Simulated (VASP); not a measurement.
# Shear deformation potential and valley populations of cubic BN under biaxial (001) strain

## Problem

Cubic BN has an indirect gap, with its conduction minimum at the X points on the three cube axes. A film strained in the (001) plane no longer treats these valleys alike: the one along the film normal, called $z$, separates from the two in the plane, $x$ and $y$. Whoever designs an n-type layer needs to know which valleys hold the electrons, because the valleys offer different masses to a current in the film.

The fit uses the bands of six cells with in-plane strains between −1.5 % and 1.5 %. A seventh, at 2 %, is withheld as a test. The unstrained cell and one at −2 % were also computed but are left out here, as are bands obtained with the r2SCAN functional on the same cells. The band energies are tabulated with the fit below, and the stresses with the conversion from stress to splitting. The remaining data are these:

| quantity | symbol | value | unit | origin |
| --- | --- | --- | --- | --- |
| strain along the normal [001] of the case to be predicted | $\varepsilon_\perp^*$ | −0.9420 | % | computed [1] |
| imposed in-plane strain of the case to be predicted | $\varepsilon_\parallel^*$ | 2 | % | imposed in the run |
| mean in-plane stress, tension positive | $\sigma^*$ | 17.2 | GPa | computed [1] |
| temperature | $T$ | 200 | K | chosen condition |
| process stress of the same kind, tension positive | $\sigma_c$ | 3 | GPa | chosen condition |

[1] Computed: VASP 6.6.1, plane waves and PAW, LDA, atoms relaxed at each strain.

Constants: $k_B$ = 8.6173×10⁻⁵ eV/K.

1. Derive the splitting $S=E(z)-E(x)$ to first order in strain, and obtain the shear deformation potential $\Xi_u$ from the six cells.
2. Predict $S$ for the withheld cell, first with constant $\Xi_u$, then with the drift visible in the series.
3. Find how the electrons are shared among the valleys at 200 K under a tensile in-plane stress of 3 GPa.
4. Compare the predictions of part 2 with the full calculation, and judge what the result means for part 3.

## Two constants for a valley, one for a splitting

Take the $z$ valley under a strain with components only along the cube axes. To first order its energy is linear in these components. The crystal symmetry makes $x$ and $y$ equivalent for this valley, so

$$\Delta E_z=a\,\varepsilon_{zz}+b\,(\varepsilon_{xx}+\varepsilon_{yy})=b\,\mathrm{Tr}\,\varepsilon+(a-b)\,\varepsilon_{zz}.$$

With $\Xi_d=b$ and $\Xi_u=a-b$, this is the Herring–Vogt form for a valley with axis $\hat a_i$:

$$\Delta E_i=\Xi_d\,\mathrm{Tr}\,\varepsilon+\Xi_u\,\hat a_i\cdot\varepsilon\cdot\hat a_i .$$

A film strained by $\varepsilon_\perp$ along its normal $\hat n$ and by $\varepsilon_\parallel$ across it has $\varepsilon=\varepsilon_\parallel\mathbf 1+(\varepsilon_\perp-\varepsilon_\parallel)\,\hat n\hat n$, hence

$$\hat a_i\cdot\varepsilon\cdot\hat a_i=\varepsilon_\parallel+(\varepsilon_\perp-\varepsilon_\parallel)(\hat a_i\cdot\hat n)^2 .$$

For $\hat n=[001]$ the last factor is 1 for $z$ and 0 for $x$ and $y$. The trace term is common to all valleys and drops out of their difference:

$$S=\Xi_u\,\delta,\qquad \delta=\varepsilon_\perp-\varepsilon_\parallel .$$

The valence top, from which the energies are measured, drops out too. This matters because strain splits the valence top, and its uppermost branch changes with the sign of the strain.

## The deformation potential from six cells

Each valley energy is the value at X where the band falls all the way to that point. Otherwise it is the minimum of a parabola through the three lowest of six points on the outer part of the line from Γ to X.

Biaxial (001) series: valley energies above the valence top at Γ; δ = ε⊥ − ε∥; S = E(z) − E(x) (computed: VASP 6.6.1, plane waves and PAW, TB-mBJ potential, no spin-orbit coupling, on cells and atoms relaxed with LDA; strains from the relaxation):

| ε∥ (%) | ε⊥ (%) | E(z) (eV) | E(x) (eV) | δ (%) | S (eV) | δ² | δ·S |
| --- | --- | --- | --- | --- | --- | --- | --- |
| −1.5 | 0.700 | 6.0049 | 5.6219 | 2.200 | 0.3830 | 4.840 | 0.8426 |
| −1.0 | 0.469 | 5.9381 | 5.6856 | 1.469 | 0.2525 | 2.158 | 0.3709 |
| −0.5 | 0.237 | 5.8733 | 5.7482 | 0.737 | 0.1251 | 0.543 | 0.0922 |
| 0.5 | −0.230 | 5.6722 | 5.7931 | −0.730 | −0.1209 | 0.533 | 0.0883 |
| 1.0 | −0.467 | 5.5380 | 5.7780 | −1.467 | −0.2400 | 2.152 | 0.3521 |
| 1.5 | −0.704 | 5.4080 | 5.7642 | −2.204 | −0.3562 | 4.858 | 0.7851 |
| sum |  |  |  |  |  | 15.084 | 2.5312 |

Minimising $\sum(S-k\delta)^2$ with respect to $k$ gives $k=\sum\delta S/\sum\delta^2$. If the true splitting is $S=\Xi_u\delta+\beta\delta^2+\dots$, the quadratic term adds $\beta\sum\delta^3/\sum\delta^2$ to the slope. This nearly vanishes, because the rows come in pairs of almost opposite $\delta$. The sums of the table give

$$k=\frac{2.5312}{15.084}=0.1678\ \text{eV per \%},\qquad \Xi_u=100\times0.1678=16.78\ \text{eV}.$$

The rows at −1.0 % (compression, $c$) and 1.0 % (tension, $t$), each taken alone, show what the fit averages out:

$$\Xi_u^{(c)}=\frac{100\times0.2525}{1.469}=17.19\ \text{eV},\qquad \Xi_u^{(t)}=\frac{100\times(-0.2400)}{-1.467}=16.36\ \text{eV}.$$

The ratio $S/\delta$ therefore falls on going from compression to tension.

## Prediction for the withheld cell

The shear measure of this cell is

$$\delta^*=-0.9420-2.000=-2.942\ \%,$$

and constant $\Xi_u$ gives

$$S^*=16.78\times\frac{-2.942}{100}=-0.4937\ \text{eV}.$$

With the quadratic term kept, $S/\delta=\Xi_u+\beta\delta$ is a straight line in $\delta$. Drawn through the two single-row values and continued to $\delta^*$, it gives

$$\Xi_u(\delta^*)=16.36+0.8300\times\frac{-1.475}{2.936}=15.94\ \text{eV},$$

where $0.8300=17.19-16.36$, $-1.475=-2.942+1.467$ and $2.936=1.469+1.467$. The splitting becomes

$$S^{*(2)}=15.94\times\frac{-2.942}{100}=-0.4690\ \text{eV}.$$

## From stress to splitting

Rows of the tested kind either side of rest (computed: VASP 6.6.1, plane waves and PAW, LDA, atoms relaxed at each strain):

| imposed strain (%) | δ (%) | σ (GPa, tension +) |
| --- | --- | --- |
| −1.0 | 1.469 | −9.606 |
| 1.0 | −1.467 | 8.937 |

The difference between these two rows gives the response near rest:

$$\frac{\mathrm dS}{\mathrm d\sigma}=\Xi_u\frac{\Delta\delta}{\Delta\sigma}=16.78\ \text{eV}\times\frac{-2.936\times10^{-2}}{18.54\ \text{GPa}}=-26.6\ \text{meV/GPa}.$$

For the process stress, taken as within the linear range,

$$S_c=-26.6\times3.000=-79.8\ \text{meV}=-0.0798\ \text{eV}.$$

Two corrections to this linearity oppose each other. Under tension $S/\delta$ falls, but the crystal also softens, so each GPa produces more strain. At 3 GPa each amounts to roughly 1 %.

## Sharing out the electrons

For a parabolic valley with density-of-states mass $m_d$ and Boltzmann statistics, the electron density is

$$n_i=\frac{1}{2\pi^2}\left(\frac{2m_d}{\hbar^2}\right)^{3/2}e^{-(E_i-\mu)/k_BT}\int_0^\infty\!\sqrt u\,e^{-u/k_BT}\,\mathrm du .$$

The integral is $\tfrac{\sqrt\pi}{2}(k_BT)^{3/2}$, so

$$n_i=N_1e^{-(E_i-\mu)/k_BT},\qquad N_1=2\left(\frac{m_dk_BT}{2\pi\hbar^2}\right)^{3/2}.$$

If $m_d$ is the same in all three valleys, $N_1$ cancels from the share of the $z$ valley:

$$f=\frac{e^{-S_c/k_BT}}{e^{-S_c/k_BT}+2}.$$

Without strain this is one third, as it must be. At 200 K,

$$k_BT=8.6173\times10^{-5}\times200=0.01723\ \text{eV},$$

$$e^{-S_c/k_BT}=\exp\!\left(\frac{0.0798}{0.01723}\right)=102.7,\qquad f=\frac{102.7}{104.7}=0.981 .$$

The effective density of states, counted from the lower valley, changes from $3N_1$ to $N_1(1+2e^{S_c/k_BT})$:

$$\frac{N_c'}{N_c}=\frac{1+2/102.7}{3}=0.340 .$$

## Test against the full calculation

| quantity | by hand | reference | unit | hand value less reference |
| --- | --- | --- | --- | --- |
| valley splitting E(z) − E(x), biaxial strain in the (001) plane, imposed strain 2.0 % | −0.4937 | −0.4698 (a) | eV | −0.024 (−5.1 %) |
| the same, with the drift of Ξ_u | −0.4690 | −0.4698 (a) | eV | +8.0×10⁻⁴ (+0.2 %) |

(a) Full calculation of the withheld case: VASP 6.6.1, plane waves and PAW, TB-mBJ potential, no spin-orbit coupling, on cells and atoms relaxed with LDA.

The reference is a computed value at the same level as the series. It tests the strain law and its extrapolation, not the TB-mBJ potential.

Constant $\Xi_u$ overstates the size of the splitting by 5.1 %. The quadratic term accounts for this in sign and size, using the strains of the withheld cell but none of its band energies. The rows at ∓1.5 % support it: their ratios $S/\delta$, formed from the table, lie on the same line to about 0.1 %. The line is not exact, however: the ratios at ∓1.5 % lie slightly above it and those at ∓0.5 % slightly below, which is the pattern of a cubic term in $S$. Continued to $\delta^*$, such a term gives a remainder of the sign and about the size found. Rounding in the tabulated energies and strains could at worst produce a similar amount, so the rows suggest a cubic term without establishing it. The cell at −2 %, left out here, could test it on the compressive side.

The withheld cell carries 17.2 GPa, more than five times the process stress, so this curvature hardly touches the populations. A larger doubt lies in the band energies themselves. If the splitting were a tenth smaller, $f$ would fall by only about 0.01.

Under 3 GPa of tension, then, nearly all the electrons occupy the valley along the film normal. Compressive stress, common in cubic BN films grown under ion bombardment, reverses the order and favours the two in-plane valleys. In a degenerate channel the Fermi level, rather than $k_BT$, sets the splitting needed to empty the upper valleys.

## The next calculation

The r2SCAN bands left out here would allow a first comparison of $\Xi_u$ with a second functional. A quasiparticle (GW) calculation on the same strained cells would go further. It would show how far $\Xi_u$ depends on the TB-mBJ potential, a question that the present test leaves open because the series and the reference share that potential.

Measured cost of this study's runs, whether or not they are used above (VASP, BN, 2 atoms, cutoff 600 eV), on shared hosts:

| run | level | k-mesh | hardware | runs | wall time |
| --- | --- | --- | --- | --- | --- |
| cell relaxation | LDA | 14×14×14 | 8 MPI ranks of Intel Xeon Platinum 8259CL at 2.50GHz (Skylake/Cascade Lake) | 2 | 3.2 to 5.2 s each |
| relaxation of atoms | LDA | 14×14×14 | 2 MPI ranks of Intel Xeon Platinum 8259CL at 2.50GHz (Skylake/Cascade Lake) | 22 | 5.2 to 16 s each |
| SCF and bands | TB-mBJ | 11×11×11 | 2 MPI ranks of Intel Xeon Platinum 8259CL at 2.50GHz (Skylake/Cascade Lake) | 9 | 23 to 28 s each |
| SCF and bands | r2SCAN | 11×11×11 | 2 MPI ranks of Intel Xeon Platinum 8259CL at 2.50GHz (Skylake/Cascade Lake) | 9 | 26 to 31 s each |
